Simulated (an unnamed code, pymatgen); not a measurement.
## Powder patterns of RbFe with pymatgen

Wanted: positions, intensities and indices of the lines of RbFe. The structure is made up (other elements in a known structure type) and was relaxed with DFT (PBE) in that symmetry; it need not be stable.

Library: pymatgen 2026.9.24; kinematic powder X-ray diffraction, neutral independent atoms without anomalous dispersion, Lorentz-polarisation factor of an unpolarised beam without monochromator. For the neutron runs: kinematic powder neutron diffraction, constant wavelength, bound coherent scattering lengths of natural elements, Lorentz factor 1/(sin² θ cos θ), nuclear scattering alone.

## Run 1: Cu Kα (mean) X-rays, λ = 1.54184 Å

File sample.cif:

```cif
data_sample
_cell_length_a 4.26660
_cell_length_b 4.26660
_cell_length_c 4.26660
_cell_angle_alpha 90.0000
_cell_angle_beta 90.0000
_cell_angle_gamma 90.0000
_space_group_name_H-M_alt 'Pm-3m'
_space_group_IT_number 221
loop_
_space_group_symop_operation_xyz
  'x,y,z'
  '-x,-y,-z'
  '-y,x,z'
  'y,-x,-z'
  '-x,-y,z'
  'x,y,-z'
  'y,-x,z'
  '-y,x,-z'
  'x,-y,-z'
  '-x,y,z'
  '-y,-x,-z'
  'y,x,z'
  '-x,y,-z'
  'x,-y,z'
  'y,x,-z'
  '-y,-x,z'
  'z,x,y'
  '-z,-x,-y'
  'z,-y,x'
  '-z,y,-x'
  'z,-x,-y'
  '-z,x,y'
  'z,y,-x'
  '-z,-y,x'
  '-z,x,-y'
  'z,-x,y'
  '-z,-y,-x'
  'z,y,x'
  '-z,-x,y'
  'z,x,-y'
  '-z,y,x'
  'z,-y,-x'
  'y,z,x'
  '-y,-z,-x'
  'x,z,-y'
  '-x,-z,y'
  '-y,z,-x'
  'y,-z,x'
  '-x,z,y'
  'x,-z,-y'
  '-y,-z,x'
  'y,z,-x'
  '-x,-z,-y'
  'x,z,y'
  'y,-z,-x'
  '-y,z,x'
  'x,-z,y'
  '-x,z,-y'
loop_
_atom_site_label
_atom_site_type_symbol
_atom_site_fract_x
_atom_site_fract_y
_atom_site_fract_z
_atom_site_occupancy
  Rb1 Rb 0.000000 0.000000 0.000000 1
  Fe1 Fe 0.500000 0.500000 0.500000 1
```

File run.py:

```python
from pymatgen.analysis.diffraction.xrd import XRDCalculator
from pymatgen.io.cif import CifParser

s = CifParser("sample.cif", occupancy_tolerance=1.01).parse_structures(primitive=False)[0]
print(s.composition.formula, "|", len(s), "sites | density %.3f g/cm^3" % s.density)
calc = XRDCalculator(wavelength="CuKa")
pat = calc.get_pattern(s, two_theta_range=(10, 120))
print("2theta      d       I   hkl x multiplicity")
for tt, d, i, hkls in zip(pat.x, pat.d_hkls, pat.y, pat.hkls):
    if i >= 1:
        print("%7.3f %7.4f %7.2f  " % (tt, d, i) + " ".join("(" + " ".join(map(str, h["hkl"])) + ")x%d" % h["multiplicity"] for h in hkls))
```

```console
$ python run.py
```

```text
Rb1 Fe1 | 2 sites | density 3.021 g/cm^3
2theta      d       I   hkl x multiplicity
 20.820  4.2666    3.96  (1 0 0)x6
 29.610  3.0169  100.00  (1 1 0)x12
 36.475  2.4633    1.32  (1 1 1)x8
 42.369  2.1333   18.17  (2 0 0)x6
 47.661  1.9081    1.93  (2 1 0)x24
 52.539  1.7418   37.61  (2 1 1)x24
 61.469  1.5085   11.49  (2 2 0)x12
 65.648  1.4222    1.09  (2 2 1)x24 (3 0 0)x6
 69.693  1.3492   15.60  (3 1 0)x24
 77.499  1.2317    3.83  (2 2 2)x8
 85.075  1.1403   18.13  (3 2 1)x48
 92.564  1.0666    1.91  (4 0 0)x6
100.097  1.0056   10.33  (3 3 0)x12 (4 1 1)x24
107.813  0.9540    6.59  (4 2 0)x24
115.881  0.9096    6.69  (3 3 2)x24
```

Run time: 1.2 s on 4 threads of Arm Neoverse V2, with other jobs on the host, peak memory 0.17 GiB.

15 lines are printed; the strongest is 110 at 29.61° (d = 3.017 Å).

## Run 2: neutrons of λ = 1.909 Å

run.py:

```python
from pymatgen.analysis.diffraction.neutron import NDCalculator
from pymatgen.core import Structure

s = Structure.from_file("sample.cif")
print(s.composition.formula, "|", len(s), "sites | density %.3f g/cm^3" % s.density)
calc = NDCalculator(wavelength=1.909, debye_waller_factors={"Rb": 0.41, "Fe": 0.38})
pat = calc.get_pattern(s, two_theta_range=(0, 120))
print("2theta      d       I   hkl x multiplicity")
for tt, d, i, hkls in zip(pat.x, pat.d_hkls, pat.y, pat.hkls):
    if i >= 1:
        print("%7.3f %7.4f %7.2f  " % (tt, d, i) + " ".join("(" + " ".join(map(str, h["hkl"])) + ")x%d" % h["multiplicity"] for h in hkls))
```

```console
$ python run.py
```

```text
Rb1 Fe1 | 2 sites | density 3.021 g/cm^3
2theta      d       I   hkl x multiplicity
 25.855  4.2666    2.01  (1 0 0)x6
 36.888  3.0169  100.00  (1 1 0)x12
 53.158  2.1333   25.95  (2 0 0)x6
 60.032  1.9081    1.75  (2 1 0)x24
 66.458  1.7418   72.41  (2 1 1)x24
 78.508  1.5085   28.71  (2 2 0)x12
 84.311  1.4222    1.38  (2 2 1)x24 (3 0 0)x6
 90.055  1.3492   49.25  (3 1 0)x24
101.605  1.2317   14.97  (2 2 2)x8
113.662  1.1403   87.05  (3 2 1)x48
```

It took 1.1 s on 4 threads of Arm Neoverse V2, with other jobs on the host, peak memory 0.17 GiB.

10 lines are printed; the strongest is 110 at 36.89° (d = 3.017 Å).

## Run 3

run.py:

```python
from pymatgen.analysis.diffraction.xrd import XRDCalculator
from pymatgen.core import Lattice, Structure

s = Structure.from_spacegroup(
    "Pm-3m", Lattice.cubic(4.2666),
    ["Rb", "Fe"],
    [[0, 0, 0],
     [0.5, 0.5, 0.5]], tol=1e-3)
print(s.composition.formula, "|", len(s), "sites | density %.3f g/cm^3" % s.density)
calc = XRDCalculator(wavelength="MoKa", symprec=0.8)
pat = calc.get_pattern(s, two_theta_range=(0, 45))
print("two_theta,d_spacing,intensity,reflections")
for tt, d, i, hkls in zip(pat.x, pat.d_hkls, pat.y, pat.hkls):
    if i < 2:
        continue
    print(f"{tt:.3f},{d:.4f},{i:.2f}," + " ".join("(" + " ".join(map(str, h["hkl"])) + ")x%d" % h["multiplicity"] for h in hkls))
```

```console
$ python run.py
```

```text
Rb1 Fe1 | 2 sites | density 3.021 g/cm^3
two_theta,d_spacing,intensity,reflections
9.555,4.2666,3.81,(1 0 0)x6
13.529,3.0169,100.00,(1 1 0)x12
19.178,2.1333,19.50,(2 0 0)x6
21.467,1.9081,2.14,(2 1 0)x24
23.544,1.7418,42.91,(2 1 1)x24
27.252,1.5085,13.74,(2 2 0)x12
30.542,1.3492,19.13,(3 1 0)x24
33.539,1.2317,4.68,(2 2 2)x8
36.316,1.1403,21.34,(3 2 1)x48
38.921,1.0666,2.08,(4 0 0)x6
41.387,1.0056,9.97,(4 1 1)x24 (3 3 0)x12
43.738,0.9540,5.40,(4 2 0)x24
```

Time and hardware: 1.1 s on 4 threads of Arm Neoverse V2, on a shared host, peak memory 0.17 GiB.

The tolerance is unsoundly loose, but the program finds the same group here.

**Reading.** The cell of run 1 is cubic, Pm-3m. In the true structure no condition holds for general hkl: the lattice is primitive. The space group sets no further condition on zones or rows. Absences alone leave P23, Pm-3, P432, P-43m and Pm-3m; intensities must choose among them.

[Logs are printed without paths, hosts, clocks, repeated set-up lines and the standing remarks that a program may print on its own settings, such as how far it seeks lower states.]

[A formula made up here can match a known compound.]
